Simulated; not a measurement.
# 1T-IrO2 monolayer in a perpendicular field

Aim: how the 1T-IrO2 monolayer screens a field along its normal, and what the field does to its bands. A positive field points along +c.

Calculated with an electronic-structure code; plane-wave DFT, PBE-D3(BJ), built-in PAW (set soft_1); PAW set soft_1.

## Step 1: Set-up

The cell holds 3 atoms: 2 O and 1 Ir. Its edges and angles: a = 2.810 Å, b = 2.810 Å, c = 35.361 Å, α = 90.0°, β = 90.0°, γ = 120.0°. Vacuum lies along c.

## Step 2: Relaxing the slab

The starting cell is a guess, so the in-plane lattice and the atoms are relaxed first, with the slab cut off from its images along the normal.

Input file input.yaml:

```yaml
crystal:
  lattice:
    - [2.809607, 0.0, 0.0]
    - [-1.4048035, 2.4331910367, 0.0]
    - [0.0, 0.0, 35.3608367219]
  atoms:
    - { symbol: O, position: [0.6666666667, 0.3333333333, 0.4694459051] }
    - { symbol: Ir, position: [0.0, 0.0, 0.5], spin: 1.0 }
    - { symbol: O, position: [0.3333333333, 0.6666666667, 0.5305540949] }
  periodic: [true, true, false]
magnetization:
  spin_polarized: true
kpoints:
  mp_grid: { grid: [12, 12, 1] }
hamiltonian:
  xc: pbe
  dispersion: d3bj
  pseudopotentials: { kind: paw, paw: { folder: soft_1 } }
scf:
  occupations: { method: fermi_dirac, width: 0.05 }
  convergence: { dr2_threshold: 1.0e-09 }
relax:
  f_tol: 0.004
  max_steps: 90
  cell: {}
output:
  write_potential: true
  write_density: true
  volumetric_format: npy
```

Run with:

```bash
$ dft run input.yaml --threads 2 --pin off --max-ram 3072MiB --backend cpu --events-out ev --progress --plain --runs-dir out
```

Numbers of over 12 decimals in the logs are rounded to 6 here.

Output:

```text
Warning: relax.cell: scf.convergence.dr2_threshold = 1e-9 eV is looser than the 2.02859027821e-10 eV advised for a relaxation that steers and ends on the stress (1e-10 eV for each atom of the cell: 3, times the square of relax.cell.stress_2d_tol = 0.05 N/m over 12.2 Å (the atoms' height at the walk's start and 5 Å past either face), 4.112e-2 GPa, over a crystal's default 0.05). What an SCF threshold leaves in a stress goes as its square root, and in the free energy as the threshold itself, and one threshold admits the most on a small cell: [figures from the program's tests cut] Set scf.convergence.dr2_threshold to 2.02859027821e-10 eV or tighter. [rest of the remark cut]
Engine: dft, aarch64-unknown-linux-gnu
Pseudopotentials: kind: paw
Pseudopotential: O, paw, valence charge 6, recommended cutoff 420 eV (normal), soft_1/O.paw
Pseudopotential: Ir, paw, valence charge 17, recommended cutoff 420 eV (normal), soft_1/Ir.paw
Functional definition: PBE
  parameter kappa = 0.804
  parameter beta = 0.066725
  exchange = pbe_x(kappa = kappa, mu = beta*pi^2/3)
  correlation = pbe_c(beta = beta)
Crystal: 3 atoms, lattice volume = 241.738 Å³
Basis set: ecut = 420 eV, 4763 PW (Γ), exchange–correlation on 40×40×480 points (8 copies of the dense FFT grid, shifted against one another)
Bands: 19, of which v1, the nominal top of the filled ones, is band 15 counted from 1 (14 counted from 0)
Symmetry: 12 space group operations
Space group: P-3m1 (ITA 164), of the structure as read, at distance tolerance 6.2e-5 Å
Magnetic group: BNS 164.85 (UNI 1315), of the structure as read, at distance tolerance 6.2e-5 Å
k-points: 19 of 144
Non-local potential: O, projectors of the file, l = 0: 2, l = 1: 2, l = 2: 1
Non-local potential: Ir, projectors of the file, l = 0: 3, l = 1: 2, l = 2: 2, l = 3: 1
PAW form: soft (Blöchl's): semilocal exchange-correlation on the pseudo side does not see the compensation charge
PAW one-centre angular grid: O, 110 points (default); XC on 64 Gauss nodes
PAW one-centre angular grid: Ir, 590 points (default); XC on 64 Gauss nodes
Initial density: superposition of atomic densities (neutral atoms: chi_scale 0, normalization atom)
Starting moments: Σ|m| = 1 μB on 1 of 3 sites
Initial wavefunctions: pseudopotential atomic-orbital guess
Functional: x = pbe(κ = 0.804, μ = 0.219515), c = pbe(β = 0.066725)
SCF iter   1: F=—  HF=-13069.408877 eV  |F-HF|=—  |Δ(HF+E_count)|=         —  Δρ=3.44e-2 (↑3.44e-2 ↓2.98e-2)  dr2=8.35e0  dr2_m=4.77e-2  M=0.948 μB ∫|m|=0.948 μB  β_m=0.30  ethr=3.10e-3  ⟨swp⟩=14.0  Hψ=6712  notcnv=0
Mixer restart at iter 1: flushing history
preconditioner: auto → LDOS  [metal: Δε(μ)=0.011 eV  Ē_g=13.953 eV  σ=0.050 eV  W_gap=0.06  n_scr=20 (ndim 8)  ℏωp=10.9 eV  f_vac=0.845  D(μ)=1.59/eV (n_scr^D=12)]
spin=Collinear: LDOS preconditioning applied to the charge; magnetization (m = ρ↑ − ρ↓) channel mixes plain (no charge-response kernel on spin).
SCF iter   2: F=—  HF=-13068.405381 eV  |F-HF|=—  |Δ(HF+E_count)|=    1.00e0  Δρ=2.22e-2 (↑2.22e-2 ↓1.84e-2)  dr2=3.66e0  dr2_m=3.04e-2  M=0.988 μB ∫|m|=0.988 μB  β_m=0.56  ethr=3.10e-3  ⟨swp⟩=3.7  Hψ=1861  notcnv=0
SCF iter   3: F=—  HF=-13067.633300 eV  |F-HF|=—  |Δ(HF+E_count)|=   7.72e-1  Δρ=4.45e-3 (↑3.09e-3 ↓4.45e-3)  dr2=2.38e-2  dr2_m=1.53e-2  M=0.999 μB ∫|m|=1.002 μB  β_m=0.67  ethr=3.10e-3  ⟨swp⟩=4.6  Hψ=1849  notcnv=0
SCF iter   4: F=—  HF=-13067.682755 eV  |F-HF|=—  |Δ(HF+E_count)|=         —  Δρ=2.08e-3 (↑9.75e-4 ↓2.08e-3)  dr2=2.78e-3  dr2_m=4.27e-3  M=0.991 μB ∫|m|=0.994 μB  β_m=0.67  ethr=8.20e-5  ⟨swp⟩=6.0  Hψ=2525  notcnv=0
SCF iter   5: F=—  HF=-13067.684436 eV  |F-HF|=—  |Δ(HF+E_count)|=   1.68e-3  Δρ=7.51e-4 (↑3.96e-4 ↓7.51e-4)  dr2=2.63e-4  dr2_m=6.32e-4  M=0.990 μB ∫|m|=0.995 μB  β_m=0.83  ethr=9.59e-6  ⟨swp⟩=4.7  Hψ=1860  notcnv=0
SCF iter   6: F=—  HF=-13067.684822 eV  |F-HF|=—  |Δ(HF+E_count)|=   3.86e-4  Δρ=1.30e-4 (↑1.30e-4 ↓5.72e-5)  dr2=4.65e-5  dr2_m=9.02e-6  M=0.991 μB ∫|m|=0.996 μB  β_m=0.83  ethr=9.07e-7  ⟨swp⟩=3.9  Hψ=2133  notcnv=0
SCF iter   7: F=—  HF=-13067.684856 eV  |F-HF|=—  |Δ(HF+E_count)|=   3.40e-5  Δρ=5.62e-5 (↑5.62e-5 ↓3.88e-5)  dr2=1.71e-5  dr2_m=4.28e-7  M=0.991 μB ∫|m|=0.996 μB  β_m=0.71  ethr=1.60e-7  ⟨swp⟩=3.7  Hψ=1783  notcnv=0
SCF iter   8: F=—  HF=-13067.684854 eV  |F-HF|=—  |Δ(HF+E_count)|=   2.07e-6  Δρ=2.40e-5 (↑2.40e-5 ↓2.14e-5)  dr2=4.75e-6  dr2_m=3.60e-8  M=0.991 μB ∫|m|=0.996 μB  β_m=0.70  ethr=5.89e-8  ⟨swp⟩=3.2  Hψ=1365  notcnv=0
SCF iter   9: F=—  HF=-13067.684855 eV  |F-HF|=—  |Δ(HF+E_count)|=   1.09e-6  Δρ=6.13e-6 (↑4.76e-6 ↓6.13e-6)  dr2=1.88e-7  dr2_m=7.10e-9  M=0.991 μB ∫|m|=0.996 μB  β_m=0.67  ethr=1.64e-8  ⟨swp⟩=3.7  Hψ=1607  notcnv=0
SCF iter  10: F=—  HF=-13067.684855 eV  |F-HF|=—  |Δ(HF+E_count)|=   3.71e-7  Δρ=1.12e-6 (↑1.12e-6 ↓9.76e-7)  dr2=2.47e-9  dr2_m=8.95e-10  M=0.991 μB ∫|m|=0.996 μB  β_m=0.83  ethr=6.48e-10  ⟨swp⟩=3.4  Hψ=1686  notcnv=0
SCF iter  11: F=—  HF=-13067.684855 eV  |F-HF|=—  |Δ(HF+E_count)|=   9.08e-8  Δρ=4.07e-7 (↑2.26e-7 ↓4.07e-7)  dr2=4.39e-10  dr2_m=1.05e-10  M=0.991 μB ∫|m|=0.996 μB  β_m=0.80  ethr=8.53e-12  ⟨swp⟩=3.9  Hψ=1932  notcnv=0
SCF iter  12: F=-13067.684855 eV  HF=-13067.684855 eV  |F-HF|=3.06e-10  |Δ(HF+E_count)|=   1.40e-8  Δρ=7.22e-8 (↑6.78e-8 ↓7.22e-8)  dr2=1.34e-11  dr2_m=4.23e-12  M=0.991 μB ∫|m|=0.996 μB  ethr=1.51e-12  ⟨swp⟩=9.2  Hψ=6176  notcnv=0
SCF 1 converged in 12 iterations: F = -13067.684855 eV  dr2 = 1.34e-11
  greatest PAW one-centre occupation: 1.000 electrons in one spin orbital (limit 2), on the Ir atom at site 1 (counted from 0), in its partial waves of l = 0
relax step   1: F+E_penalty+E_count = -13067.68485532 eV  Δ(F+E_penalty+E_count) = +0.000e0 eV  max|allowed force component| = 2.277e0 eV/Å  Δτ_max = 0.0000 Å  P = +27.890 N/m  Ω = 241.738 Å³  fix = [c, alpha, beta]  reactions: c +0.000 N/m  (12 SCF iters, accepted)
Crystal: 3 atoms, lattice volume = 265.950 Å³
Basis set: ecut = 420 eV, 5111 PW (Γ), exchange–correlation on 40×40×480 points (8 copies of the dense FFT grid, shifted against one another)
Initial density: handed on by an earlier stage of this run
Starting moments: Σ|m| = 1 μB on 1 of 3 sites; this step starts from the density that it was given
Initial wavefunctions: those handed on with the density
iter 1 solved again at ethr=3.37e-4 eV; its pass at ethr=3.10e-3 eV (dr2=9.79e-2 eV) is discarded
[...]
relax step   9: F+E_penalty+E_count = -13068.81562095 eV  Δ(F+E_penalty+E_count) = -5.456e-3 eV  max|allowed force component| = 2.549e-2 eV/Å  Δτ_max = 0.0111 Å  P = +0.232 N/m  Ω = 300.119 Å³  energy of the carried Pulay correction = -1.349e-3 eV  fix = [c, alpha, beta]  reactions: c +0.000 N/m  (10 SCF iters, accepted)
relax step  10: F+E_penalty+E_count = -13068.81562287 eV  Δ(F+E_penalty+E_count) = -1.914e-6 eV  max|allowed force component| = 1.522e-4 eV/Å  Δτ_max = 0.0048 Å  P = +0.034 N/m  Ω = 301.026 Å³  energy of the carried Pulay correction = -1.682e-3 eV  fix = [c, alpha, beta]  reactions: c +0.000 N/m  (9 SCF iters, accepted)
iter 1 solved again at ethr=1.02e-7 eV; its pass at ethr=3.10e-3 eV (dr2=2.95e-5 eV) is discarded
SCF iter   1: F=—  HF=-13068.816669 eV  |F-HF|=—  |Δ(HF+E_count)|=         —  Δρ=3.06e-5 (↑3.06e-5 ↓3.06e-5)  dr2=1.67e-6  dr2_m=7.58e-12  M=-0.000 μB ∫|m|=0.000 μB  β_m=0.65  ethr=1.02e-7  ⟨swp⟩=6.8  Hψ=9870  notcnv=0
preconditioner: auto → LDOS  [metal: Δε(μ)=0.009 eV  Ē_g=11.953 eV  σ=0.050 eV  W_gap=0.05  n_scr=18 (ndim 8)  ℏωp=9.8 eV  f_vac=0.861  D(μ)=3.41/eV (n_scr^D=16)]
spin=Collinear: LDOS preconditioning applied to the charge; magnetization (m = ρ↑ − ρ↓) channel mixes plain (no charge-response kernel on spin).
SCF iter   2: F=—  HF=-13068.817161 eV  |F-HF|=—  |Δ(HF+E_count)|=   4.92e-4  Δρ=1.05e-5 (↑1.05e-5 ↓1.05e-5)  dr2=2.31e-7  dr2_m=4.29e-12  M=-0.000 μB ∫|m|=0.000 μB  β_m=0.58  ethr=5.75e-9  ⟨swp⟩=3.2  Hψ=1554  notcnv=0
SCF iter   3: F=—  HF=-13068.817317 eV  |F-HF|=—  |Δ(HF+E_count)|=   1.57e-4  Δρ=2.14e-6 (↑2.12e-6 ↓2.14e-6)  dr2=1.39e-8  dr2_m=2.90e-12  M=-0.000 μB ∫|m|=0.000 μB  β_m=0.73  ethr=7.98e-10  ⟨swp⟩=3.3  Hψ=1699  notcnv=0
SCF iter   4: F=—  HF=-13068.817333 eV  |F-HF|=—  |Δ(HF+E_count)|=   1.51e-5  Δρ=3.45e-7 (↑3.43e-7 ↓3.45e-7)  dr2=8.85e-10  dr2_m=1.52e-12  M=-0.000 μB ∫|m|=0.000 μB  β_m=0.74  ethr=4.80e-11  ⟨swp⟩=4.2  Hψ=1785  notcnv=0
iter 5 met the thresholds in force, and the SCF goes on: an eigenvalue changes by 1.42 meV, over its tolerance of 0.05 meV (output.eigenvalues, Limitations)
SCF iter   5: F=-13068.817333 eV  HF=-13068.817333 eV  |F-HF|=2.04e-7  |Δ(HF+E_count)|=   1.36e-8  Δρ=1.43e-7 (↑1.43e-7 ↓1.43e-7)  dr2=1.35e-10  dr2_m=6.17e-13  M=-0.000 μB ∫|m|=0.000 μB  β_m=0.86  ethr=3.05e-12  ⟨swp⟩=17.1  Hψ=6557  notcnv=0
iter 6 met the thresholds in force, and the SCF goes on: an eigenvalue changes by 0.07 meV, over its tolerance of 0.05 meV (output.eigenvalues, Limitations)
SCF iter   6: F=-13068.817333 eV  HF=-13068.817333 eV  |F-HF|=3.33e-9  |Δ(HF+E_count)|=   2.00e-7  Δρ=2.96e-8 (↑2.38e-8 ↓2.96e-8)  dr2=4.57e-12  dr2_m=3.03e-13  M=-0.000 μB ∫|m|=0.000 μB  β_m=1.00  ethr=1.00e-12  ⟨swp⟩=10.2  Hψ=5247  notcnv=0
Mixer restart at iter 6: flushing history
SCF iter   7: F=-13068.817333 eV  HF=-13068.817333 eV  |F-HF|=2.73e-11  |Δ(HF+E_count)|=   3.42e-9  Δρ=2.20e-8 (↑2.20e-8 ↓1.95e-8)  dr2=4.20e-12  dr2_m=1.90e-13  M=-0.000 μB ∫|m|=0.000 μB  ethr=1.00e-12  ⟨swp⟩=7.7  Hψ=4362  notcnv=0
the starting moments were not kept: the SCF closed with an absolute magnetisation of 5.1e-6 μB, where they sum to 1 μB in size (1 site). That is at most 0.1 of that sum. Measured as dr2_m measures the in/out step, that magnetisation stands 8.3e-12 eV from none, at or under the dr2_threshold of 1.0e-9 eV: it is no larger than a step whose dr2_m would equal this threshold.
SCF 11 converged in 7 iterations: F = -13068.817333 eV  dr2 = 4.20e-12
relax step  11: F+E_penalty+E_count = -13068.81733275 eV  Δ(F+E_penalty+E_count) = -1.710e-3 eV  max|allowed force component| = 4.420e-4 eV/Å  Δτ_max = 0.0000 Å  P = +0.047 N/m  Ω = 301.026 Å³  fix = [c, alpha, beta]  reactions: c +0.000 N/m  stress off target by 4.67e-2 N/m on what of the cell is left free  SCF on the basis re-selected at this cell (its energy is not comparable with the rows above)  (7 SCF iters)
basis re-selected at this cell: Δ(F+E_penalty+E_count) = -1.710e-3 eV, ΔP = +0.013 N/m vs the last step (what re-selecting the basis moved, of the pressure what is left beyond the Pulay correction that the steps carried, after the strain that the cell walked since its last selection, with what the two solves' SCF thresholds leave and, on support functions, any second-order correction that the steps lacked; it is no m [...]
WARN: The output density's exchange-correlation potential varies sharply where the density is thin. Do not read a vacuum level from v_tot or v_xc, or from such a field of the output density. On a cell that repeats whose density bears no net charge and no dipole along the vacuum's axis use v_es (v_loc + v_h of the components); under efield.dipole_correction with no amplitude use v_es + v_field, which holds any externa [...]
SCF converged after 7 iterations
an eigenvalue changed by more than its tolerance at an iteration that met the thresholds in force, so the SCF went on 2 times, its first undamped step at iteration 6: the last check found none over its tolerance
Magnetization: -0.0000 μB (14.5000 up, 14.5000 down)
Absolute magnetization: 0.0000 μB (∫|ρ↑−ρ↓|, with the PAW one-centre terms)
Spin contamination: 0.0000 ħ² per cell (⟨S²⟩ above its minimum at these occupations)
Per-site moments (μB) at R_I (Å): [(-8.591779721198272e-7, 0.833767), (-2.3045368395178307e-6, 0.833767), (-8.591779720516972e-7, 0.833767)]
Free energy (F): -13068.817333 eV
Harris-Foulkes:  -13068.817333 eV  (|F-HF|=2.73e-11)
Internal energy: -13068.791330 eV  (E = F + TS)
E sigma→0 (E₀):  -13068.804331 eV
Entropy (-TS):   -0.026003 eV (-8.668 meV/atom)
Fermi energy:    -6.323021 eV
--- Per-component energies (eV) ---
  E_band       = -810.731335
  E_kinetic    = 872.503486
  E_local      = -73535.422351  (includes V_loc(G=0)·N_el)
  E_nonlocal   = 295.684418
  E_hartree    = 36178.476357
  E_xc         = -370.231273
  E_vxc        = -435.087729  (∫ρ·V_xc dr)
  E_paw        = -9589.362419  (= ΣΔE_a)
  E_vpaw       = -365.363870  (= ΣTr[D̂ρ^β])
  E_aug_tail   = 0.002045  (compensation charges beyond the density's cutoff)
  E_ewald      = 33079.936278
  E_disp       = -0.377871  (pairwise vdW)
  E_smearing   = -0.026003  (= −TS)
  E_closure    = 0.000000  (closes the sum)
  Σ components = -13068.817333   (vs F -13068.817333, Δ=0.00e0)
--- Forces (eV/Å), atoms counted from 1 ---
  atom   1  O     -0.00000000    -0.00000000    -0.00044204
  atom   2  Ir     0.00000000     0.00000000     0.00000000
  atom   3  O     -0.00000000     0.00000000     0.00044204
  max |Σ_I F_I| component: 1.39e-17 eV/Å
--- 2D stress c σ (N/m, compression-positive) ---
        0.046679      -0.000000      -0.000000
       -0.000000       0.046679      -0.000000
       -0.000000      -0.000000       0.000000
  P = ½ c Tr σ = 0.0467 N/m
--- Band table (eV; the first three rows and the last of 38) ---
  k-point 0 ↑: bands = [... 11 lower, -9.2631, -8.2634, -8.2634, -5.8385, -1.9338, -1.9338, -1.6695, -0.5183]
  k-point 1 ↑: bands = [... 11 lower, -9.2717, -7.9091, -7.9056, -5.8022, -2.2723, -2.0180, -1.4414, -0.3315]
  k-point 2 ↑: bands = [... 11 lower, -9.1316, -7.4824, -7.3886, -5.8284, -2.9450, -2.2162, -0.7981, 0.1042]
  k-point 18 ↓: bands = [... 11 lower, -9.9175, -8.0581, -6.3610, -6.3610, -3.3653, -3.3653, 4.1297, 4.2510]
  the weakly bound empty levels are not read free of the cell's end (no_gap_told)
--- Relaxed structure (9 steps of the walk, 8 accepted, 2 SCFs on fresh bases) ---
  F+E_penalty+E_count = -13068.81733275 eV   max|allowed force component| = 4.420e-4 eV/Å   (the final SCF, on the basis selected at the relaxed cell)
  cell:  # Å, volume = 301.0257 Å³
    - [3.135272, 0.0, 0]
    - [-1.567636, 2.715225, 0]
    - [0, 0, 35.3608367219]
  atoms:
    - { symbol: O, position: [0.666667, 0.333333, 0.474567] }
    - { symbol: Ir, position: [0, 0, 0.5] }
    - { symbol: O, position: [0.333333, 0.666667, 0.525433] }
```

Run time: 2.3 min. Hardware: 2 threads of Arm Neoverse N1, shared host; peak memory 0.62 GiB; 4.4 min of CPU time.

Step by step:

| step | energy less that of the first step (eV) | largest force component (eV/Å) | volume (Å³) |
| --- | --- | --- | --- |
| 1 | 0.0000 | 2.2766 | 241.74 |
| 2 | -0.7234 | 0.0530 | 265.95 |
| 3 | -0.9970 | 0.7557 | 290.27 |
| 4 | -0.9895 | 0.0310 | 308.53 |
| 5 | -1.0435 | 0.1437 | 297.29 |
| 6 | -1.0454 | 0.0343 | 296.70 |
| 7 | -1.0457 | 0.0008 | 296.18 |
| 8* | -1.1253 | 0.0112 | 296.18 |
| 9 | -1.1308 | 0.0255 | 300.12 |
| 10 | -1.1308 | 0.0002 | 301.03 |
| 11* | -1.1325 | 0.0004 | 301.03 |

Relaxation steps marked * repeat the geometry before them on a plane-wave basis chosen anew for their cell, so energy and pressure can jump there. Relaxation step 4 was tried and not accepted.

The run keeps the 12 symmetry operations that it works with, so distortions that break them were not tested.

| cell as run | before | after | change |
| --- | --- | --- | --- |
| a (Å) | 2.810 | 3.135 | +11.6 % |
| b (Å) | 2.810 | 3.135 | +11.6 % |

The atoms that moved most (Å, along periodic axes as changes of fractional coordinates times the final cell, across vacuum about the mean position):

| atom | dx | dy | dz | length |
| --- | --- | --- | --- | --- |
| O1 | 0.000 | 0.000 | 0.181 | 0.181 |
| O3 | 0.000 | 0.000 | -0.181 | 0.181 |

The relaxed structure:

```xyz
3
Lattice="3.1353 0.0000 0.0000 -1.5676 2.7152 0.0000 0.0000 0.0000 35.3608" Properties=species:S:1:pos:R:3
O     1.5676    0.9051   16.7811
Ir    0.0000    0.0000   17.6804
O     0.0000    1.8102   18.5798
```

Numbers from this step:

| Quantity | Value |
| --- | --- |
| energy at zero smearing | -13068.8043 eV |

The lattice constant a goes from 2.810 to 3.135 Å.

(Part 1 of 2 ends here.)

[Logs are printed without paths, hosts, clocks, repeated set-up lines and the standing remarks that a program may print on its own settings, such as how far it seeks lower states.]

[Hosts, paths, dates, database ids (printed as entryN), source tags and the programs' standing remarks are cut or masked in the printed files.]

[Maps of the electrostatic potential energy from the program leave out the sawtooth potential of an applied field or a dipole correction, so their vacuum need not be flat; planar profiles and work functions include it.]
